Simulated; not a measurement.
# Fe wire along [111], 3 atoms a period: bands by functional and under strain, part 3 of 4

What gap, if any, does the Fe wire along [111], 3 atoms a period have, and how does it change with the functional and under strain?

DFT PBE, plane waves, PAW; relaxation of a wire's period (the session's first sound run).

So far, absolute moment (μB): step 2 (the relaxed wire, PBE) 9.52; step 4 (another level of theory, level LDA, cutoff 420 eV, LDA PBE) 9.16; step 5 (another level of theory, level PBEsol, cutoff 420 eV, PBEsol PBE) 9.55.

## Step 6: Another level of theory, level r2SCAN, cutoff 500 eV

This step: DFT r2SCAN, plane waves, PAW; bands of a perfect wire at the PBE geometry.

The atoms stay at the PBE geometry and the functional changes. r2SCAN also reads the kinetic-energy density; it often gives larger moments and wider gaps than PBE, at a higher cost. Against the first PBE run of this kind, the cutoff is 500 eV against 420 and the mesh along the wire has 25 points against 33.

input.yaml reads:

```yaml
crystal:
  lattice:
    - [8.801, 0.0, 0.0]
    - [0.0, 9.111, 0.0]
    - [0.0, 0.0, 2.4391342168]
  atoms:
    - { symbol: Fe, position: [0.39153364, 0.381897594, 0.999931312], spin: 2.77 }
    - { symbol: Fe, position: [0.39153364, 0.618067868, 0.333402021], spin: 2.77 }
    - { symbol: Fe, position: [0.603265204, 0.499982731, 0.666666667], spin: 2.77 }
magnetization:
  spin_polarized: true
kpoints:
  mp_grid: { grid: [1, 1, 25] }
  band_path: { path: ["Γ", Z], npoints: 50 }
scf:
  occupations: { method: fermi_dirac, width: 0.05 }
hamiltonian:
  xc: r2scan
```

Launch:

```console
$ dft run input.yaml --threads 4 --pin off --max-ram 16384MiB --backend cpu --events-out ev --progress --plain --runs-dir out
```

Numbers of over 12 decimals in the logs are rounded to 6 here.

Log:

```text
[...]
Crystal: 3 atoms, lattice volume = 195.584 Å³
Basis set: ecut = 500 eV, 4989 PW (Γ), exchange–correlation on 288×288×72 points (64 copies of the dense FFT grid, shifted against one another)
Bands: 34, of which v1, the nominal top of the filled ones, is band 24 counted from 1 (23 counted from 0)
Symmetry: 2 space group operations
[...]
k-points: 13 of 25
[...]
k-point 0 ↑: bands = [... 20 lower, -2.8494, -2.4737, -2.2204, -2.2199, -1.9652, -1.7582, -1.7553, -1.4282, ... 6 higher]
  k-point 1 ↑: bands = [... 20 lower, -2.7880, -2.5140, -2.3179, -2.2139, -1.9638, -1.8580, -1.6361, -1.4734, ... 6 higher]
  k-point 2 ↑: bands = [... 20 lower, -2.7546, -2.6221, -2.4218, -2.3283, -1.9809, -1.9077, -1.6632, -1.5667, ... 6 higher]
  k-point 12 ↓: bands = [... 20 lower, 1.4684, 1.6983, 1.7362, 1.9884, 2.0928, 2.4321, 2.6980, 3.6825, ... 6 higher]
[key lines of the parts left out:]
SCF converged after 14 iterations
Magnetization: 9.7597 μB (28.8798 up, 19.1202 down)
Free energy (F): -13452.189570 eV
Fermi energy:    0.385002 eV
```

Elapsed: 34 s, on 4 threads of Arm Neoverse V2, shared host; peak memory 1 GiB.

Bands cross the Fermi level, as under PBE at the relaxed period, with an absolute moment of 10.40 μB a cell.

Between step 4 and this run (r2SCAN PBE and cutoff 500 eV) the value for the absolute moment moves from 9.16 μB to 10.4 μB (+14 %).

## Step 7: Levels at the same atoms, level PBE, no spin, cutoff 420 eV

This step: DFT PBE, plane waves, PAW; bands of a perfect wire at the PBE geometry.

The same atoms without spin show what the magnetic order does to the bands. Against the first PBE run of this kind, the mesh along the wire has 25 points against 33.

input.yaml, the sections that differ from step 6:

```yaml
crystal:
  lattice:
    - [8.801, 0.0, 0.0]
    - [0.0, 9.111, 0.0]
    - [0.0, 0.0, 2.4391342168]
  atoms:
    - { symbol: Fe, position: [0.39153364, 0.381897594, 0.999931312] }
    - { symbol: Fe, position: [0.39153364, 0.618067868, 0.333402021] }
    - { symbol: Fe, position: [0.603265204, 0.499982731, 0.666666667] }
hamiltonian:
  xc: pbe
# kpoints, scf: as in step 6
# magnetization: removed
```

Log:

```text
[...]
Crystal: 3 atoms, lattice volume = 195.584 Å³
Basis set: ecut = 420 eV, 3795 PW (Γ)
Bands: 29, of which v1, the nominal top of the filled ones, is band 24 counted from 1 (23 counted from 0)
Symmetry: 2 space group operations
[...]
k-points: 13 of 25
[...]
--- Band table (eV; the first three rows and the last of 13) ---
  k-point 0: bands = [... 20 lower, -0.9080, -0.4587, -0.4397, -0.4250, -0.2261, -0.2161, -0.2106, 0.2083, ... 1 higher]
  k-point 1: bands = [... 20 lower, -0.9232, -0.5574, -0.5070, -0.4447, -0.1822, -0.1617, -0.0827, 0.1746, ... 1 higher]
  k-point 2: bands = [... 20 lower, -1.0153, -0.6601, -0.6437, -0.4845, -0.1460, -0.0658, 0.0630, 0.1297, ... 1 higher]
  k-point 12: bands = [... 20 lower, -0.8280, -0.4046, -0.3959, -0.0751, -0.0536, 0.0139, 0.4410, 2.2324, ... 1 higher]
[key lines of the parts left out:]
SCF converged after 10 iterations
Free energy (F): -13433.590827 eV
Fermi energy:    -0.337807 eV
```

It took 4.4 s on 4 threads; peak memory 0.47 GiB; 17 s of CPU time.

Bands cross the Fermi level, as under PBE at the relaxed period.

## Step 8: At a strained period, period over the relaxed period 0.97, k-mesh 1×1×26

This step: DFT PBE, plane waves, PAW; relaxation at a fixed period.

The period is set to 0.97 times the relaxed one and the atoms relax within it: strain changes bond lengths and angles, which shifts the bands against each other. Against the first PBE run of this kind, the mesh along the wire has 26 points against 33.

The cell differs from the one that the last finished run ended in (c 2.439 → 2.366 Å).

input.yaml reads:

```yaml
crystal:
  lattice:
    - [8.801, 0.0, 0.0]
    - [0.0, 9.111, 0.0]
    - [0.0, 0.0, 2.3659601903]
  atoms:
    - { symbol: Fe, position: [0.39153364, 0.381897594, 0.999931312], spin: 2.77 }
    - { symbol: Fe, position: [0.39153364, 0.618067868, 0.333402021], spin: 2.77 }
    - { symbol: Fe, position: [0.603265204, 0.499982731, 0.666666667], spin: 2.77 }
magnetization:
  spin_polarized: true
kpoints:
  mp_grid: { grid: [1, 1, 26] }
  band_path: { path: ["Γ", Z], npoints: 50 }
scf:
  occupations: { method: fermi_dirac, width: 0.05 }
hamiltonian:
  xc: pbe
relax:
  max_steps: 40
  f_tol: 0.02
output:
  stress: true
```

Log:

```text
Warning: output.stress: scf.convergence.dr2_threshold = 1e-7 eV (the SCF's general default) is looser than the 3e-10 eV advised for a printed stress (1e-10 eV for each atom of the cell: 3). What an SCF threshold leaves in a stress goes as its square root, and in the free energy as the threshold itself, and one threshold admits the most on a small cell: [figures from the program's tests cut] Every solve of this run an [...]
[...]
Crystal: 3 atoms, lattice volume = 189.717 Å³
Basis set: ecut = 420 eV, 3669 PW (Γ), exchange–correlation on 120×128×32 points (8 copies of the dense FFT grid, shifted against one another)
Bands: 34, of which v1, the nominal top of the filled ones, is band 24 counted from 1 (23 counted from 0)
Symmetry: 2 space group operations
[...]
k-points: 14 of 26
[...]
Starting moments: Σ|m| = 8.31 μB on 3 of 3 sites
[...]
SCF iter   1: F=—  HF=-13434.516232 eV  |F-HF|=—  |Δ(HF+E_count)|=         —  Δρ=2.79e-2 (↑2.25e-2 ↓2.79e-2)  dr2=8.63e0  dr2_m=6.55e-1  M=8.669 μB ∫|m|=8.713 μB  β_m=0.30  ethr=3.10e-3  ⟨swp⟩=9.7  Hψ=5077  notcnv=0
[...]
SCF iter  10: F=-13436.069666 eV  HF=-13436.069666 eV  |F-HF|=4.30e-7  |Δ(HF+E_count)|=   1.91e-6  Δρ=1.11e-5 (↑1.11e-5 ↓8.45e-6)  dr2=6.06e-7  dr2_m=7.47e-8  M=9.188 μB ∫|m|=9.418 μB  ethr=1.54e-8  ⟨swp⟩=2.9  Hψ=3109  notcnv=0
SCF 1 converged in 10 iterations: F = -13436.069666 eV  dr2 = 6.06e-7
[...]
relax step   1: F+E_penalty+E_count = -13436.06966586 eV  Δ(F+E_penalty+E_count) = +0.000e0 eV  max|allowed force component| = 2.483e-1 eV/Å  Δτ_max = 0.0000 Å  (10 SCF iters, dr2 threshold 1.00e-5 eV, accepted)
[...]
SCF iter   6: F=-13436.073055 eV  HF=-13436.073055 eV  |F-HF|=5.69e-7  |Δ(HF+E_count)|=   8.70e-7  Δρ=9.43e-6 (↑9.26e-6 ↓9.43e-6)  dr2=6.60e-7  dr2_m=9.56e-9  M=9.209 μB ∫|m|=9.442 μB  ethr=3.76e-9  ⟨swp⟩=2.6  Hψ=3091  notcnv=0
SCF 2 converged in 6 iterations: F = -13436.073055 eV  dr2 = 6.60e-7
relax step   2: F+E_penalty+E_count = -13436.07305458 eV  Δ(F+E_penalty+E_count) = -3.389e-3 eV  max|allowed force component| = 1.328e-1 eV/Å  Δτ_max = 0.0059 Å  (6 SCF iters, dr2 threshold 3.85e-6 eV, accepted)
SCF iter   1: F=—  HF=-13436.074279 eV  |F-HF|=—  |Δ(HF+E_count)|=         —  Δρ=7.07e-4 (↑6.21e-4 ↓7.07e-4)  dr2=1.67e-3  dr2_m=4.69e-4  M=9.225 μB ∫|m|=9.461 μB  β_m=0.65  ethr=3.44e-5  ⟨swp⟩=3.0  Hψ=2124  notcnv=0  defer=44
[...]
SCF iter   7: F=-13436.074469 eV  HF=-13436.074469 eV  |F-HF|=2.34e-7  |Δ(HF+E_count)|=   1.06e-7  Δρ=7.34e-6 (↑4.39e-6 ↓7.34e-6)  dr2=2.65e-7  dr2_m=7.99e-9  M=9.231 μB ∫|m|=9.467 μB  ethr=2.30e-9  ⟨swp⟩=3.0  Hψ=3007  notcnv=0
SCF 3 converged in 7 iterations: F = -13436.074469 eV  dr2 = 2.65e-7
relax step   3: F+E_penalty+E_count = -13436.07446888 eV  Δ(F+E_penalty+E_count) = -1.414e-3 eV  max|allowed force component| = 3.192e-3 eV/Å  Δτ_max = 0.0070 Å  (7 SCF iters, dr2 threshold 1.10e-6 eV, accepted)
[...]
SCF iter   2: F=-13436.074469 eV  HF=-13436.074469 eV  |F-HF|=5.63e-8  |Δ(HF+E_count)|=   4.41e-8  Δρ=4.15e-6 (↑2.27e-6 ↓4.15e-6)  dr2=6.43e-8  dr2_m=6.25e-9  M=9.231 μB ∫|m|=9.467 μB  ethr=8.09e-11  ⟨swp⟩=2.3  Hψ=3275  notcnv=0
SCF 4 converged in 2 iterations: F = -13436.074469 eV  dr2 = 6.43e-8
relax step   4: F+E_penalty+E_count = -13436.07446903 eV  Δ(F+E_penalty+E_count) = -1.538e-7 eV  max|allowed force component| = 3.265e-3 eV/Å  Δτ_max = 0.0000 Å  (2 SCF iters, accepted)
[...]
the band table was solved once a step of the walk had ended and its energy, with any forces and stress, was formed, with the checks that follow a solve (5464 applications of the Hamiltonian). They found nothing against the state; the energy, forces and stress were not computed again (output.eigenvalues in the input reference)
[...]
SCF converged after 2 iterations
Magnetization: 9.2309 μB (28.6154 up, 19.3846 down)
Absolute magnetization: 9.4685 μB (∫|ρ↑−ρ↓|, with the PAW one-centre terms)
[...]
Per-site moments (μB) at R_I (Å): [(2.768347, 0.953962), (2.768347, 0.953962), (2.768593, 0.953962)]
Free energy (F): -13436.074469 eV
[...]
Internal energy: -13436.048938 eV  (E = F + TS)
E sigma→0 (E₀):  -13436.061704 eV
Entropy (-TS):   -0.025531 eV (-8.510 meV/atom)
Fermi energy:    0.305700 eV
[...]
--- Forces (eV/Å), atoms counted from 1 ---
  atom   1  Fe    -0.00167134    -0.00276124     0.00009960
  atom   2  Fe    -0.00167134     0.00276124    -0.00009960
  atom   3  Fe     0.00322580     0.00000000     0.00000000
  max |Σ_I F_I| component: 1.17e-4 eV/Å
--- Stress (GPa, compression-positive) ---
        0.114544       0.000000       0.000000
        0.000000       0.122227       0.004160
        0.000000       0.004160       1.988373
  P = ⅓ Tr σ = 0.7417 GPa (7.417 kbar)
--- Band table (eV; the first three rows and the last of 28) ---
  k-point 0 ↑: bands = [... 20 lower, -1.9804, -1.5679, -1.2512, -1.2466, -1.0290, -1.0232, -0.9528, -0.5678, ... 6 higher]
  k-point 1 ↑: bands = [... 20 lower, -1.9455, -1.6015, -1.4243, -1.2303, -1.0774, -0.9554, -0.8137, -0.6269, ... 6 higher]
  k-point 2 ↑: bands = [... 20 lower, -1.9289, -1.6972, -1.5729, -1.4173, -0.9936, -0.9807, -0.7521, -0.6974, ... 6 higher]
  k-point 13 ↓: bands = [... 20 lower, 1.0406, 1.3541, 1.3553, 1.6879, 1.6889, 1.9735, 2.4845, 3.9964, ... 6 higher]
--- Relaxed structure (4 steps of the walk, 4 accepted, 0 SCFs on fresh bases) ---
  F+E_penalty+E_count = -13436.07446903 eV   max|allowed force component| = 3.265e-3 eV/Å
  atoms:
    - { symbol: Fe, position: [0.390803, 0.380669, 0.999960] }
    - { symbol: Fe, position: [0.390803, 0.619297, 0.333373] }
    - { symbol: Fe, position: [0.604727, 0.499982731, 0.666667] }
```

Elapsed: 22 s, on 4 threads; peak memory 0.63 GiB; 85 s of CPU time.

Step by step:

```
step  energy less that of the first step (eV)  largest force component (eV/Å)
   1                                   0.0000                          0.2483
   2                                  -0.0034                          0.1328
   3                                  -0.0048                          0.0032
   4                                  -0.0048                          0.0033
```

The run keeps the 2 symmetry operations that it works with, so distortions that break them were not tested.

The atoms that moved most (Å):

```
atom      dx      dy     dz  length
 Fe1  -0.006  -0.011  0.000   0.013
 Fe2  -0.006   0.011  0.000   0.013
 Fe3   0.013   0.000  0.000   0.013
```

Final coordinates:

```xyz
3
Lattice="8.8010 0.0000 0.0000 0.0000 9.1110 0.0000 0.0000 0.0000 2.3660" Properties=species:S:1:pos:R:3
Fe    3.4395    3.4683    2.3659
Fe    3.4395    5.6424    0.7887
Fe    5.3222    4.5553    1.5773
```

This step gave:

| Item | Value |
| --- | --- |
| energy at zero smearing | -13436.0617 eV |
| total moment | 9.231 μB |
| absolute moment | 9.469 μB |

Electronic bands along the path, in eV, zero at the Fermi level:

```
  point  up 27  up 28  up 29  up 30  down 19  down 20  down 21  down 22
      Γ  -1.26  -0.87  -0.87  -0.78    -0.85     0.16     0.17     0.64
halfway  -1.59  -1.10   0.50   0.52    -0.43    -0.42    -0.07     0.26
      Z  -0.47   2.24   2.24   4.41     0.58     0.73     0.73     1.05
```

Bands cross the Fermi level, as under PBE at the relaxed period, with an absolute moment of 9.47 μB a cell.

## Step 9: Strain along the wire, period over the relaxed period 0.94, k-mesh 1×1×27

The period is set to 0.94 times the relaxed one and the atoms relax within it: strain changes bond lengths and angles, which shifts the bands against each other. Against the first PBE run of this kind, the mesh along the wire has 27 points against 33.

The cell differs from the one that the last finished run ended in (c 2.366 → 2.293 Å).

input.yaml: that of step 8 with these lines changed.

```diff
@@ -4,3 +4,3 @@
     - [0.0, 9.111, 0.0]
-    - [0.0, 0.0, 2.3659601903]
+    - [0.0, 0.0, 2.2927861638]
   atoms:
@@ -12,3 +12,3 @@
 kpoints:
-  mp_grid: { grid: [1, 1, 26] }
+  mp_grid: { grid: [1, 1, 27] }
   band_path: { path: ["Γ", Z], npoints: 50 }
```

Log:

```text
[...]
Crystal: 3 atoms, lattice volume = 183.849 Å³
Basis set: ecut = 420 eV, 3585 PW (Γ), exchange–correlation on 120×128×32 points (8 copies of the dense FFT grid, shifted against one another)
Bands: 34, of which v1, the nominal top of the filled ones, is band 24 counted from 1 (23 counted from 0)
[...]
--- Relaxed structure (4 steps of the walk, 4 accepted, 0 SCFs on fresh bases) ---
  F+E_penalty+E_count = -13435.96212721 eV   max|allowed force component| = 5.276e-3 eV/Å
  atoms:
    - { symbol: Fe, position: [0.390134, 0.379560, 1.000047] }
    - { symbol: Fe, position: [0.390134, 0.620405, 0.333287] }
    - { symbol: Fe, position: [0.606065, 0.499983, 0.666667] }
[key lines of the parts left out:]
SCF converged after 4 iterations
Magnetization: 9.1051 μB (28.5525 up, 19.4475 down)
Free energy (F): -13435.962127 eV
Fermi energy:    0.404192 eV
P = ⅓ Tr σ = 1.5906 GPa (15.906 kbar)
```

Elapsed: 22 s, on 4 threads; peak memory 0.62 GiB; 85 s of CPU time.

Relaxation path:

```
step  energy less that of the first step (eV)  largest force component (eV/Å)
   1                                   0.0000                          0.4716
   2                                  -0.0116                          0.2543
   3                                  -0.0167                          0.0054
   4                                  -0.0167                          0.0053
```

Forces are held to the 2 operations that the run works with; a distortion that breaks them can't arise in this run.

The atoms that moved most (Å):

```
atom      dx      dy     dz  length
 Fe3   0.025   0.000  0.000   0.025
 Fe1  -0.012  -0.021  0.000   0.025
 Fe2  -0.012   0.021  0.000   0.025
```

Final coordinates:

```xyz
3
Lattice="8.8010 0.0000 0.0000 0.0000 9.1110 0.0000 0.0000 0.0000 2.2928" Properties=species:S:1:pos:R:3
Fe    3.4336    3.4582    2.2929
Fe    3.4336    5.6525    0.7642
Fe    5.3340    4.5553    1.5285
```

This step gave:

* energy at zero smearing: -13435.9495 eV
* total moment: 9.105 μB
* absolute moment: 9.330 μB

Bands cross the Fermi level, as under PBE at the relaxed period, with an absolute moment of 9.33 μB a cell.

[end of part 3 of 4]

[Logs are printed without paths, hosts, clocks, repeated set-up lines and the standing remarks that a program may print on its own settings, such as how far it seeks lower states.]

[Hosts, paths, dates, database ids (printed as entryN), source tags and the programs' standing remarks are cut or masked in the printed files.]
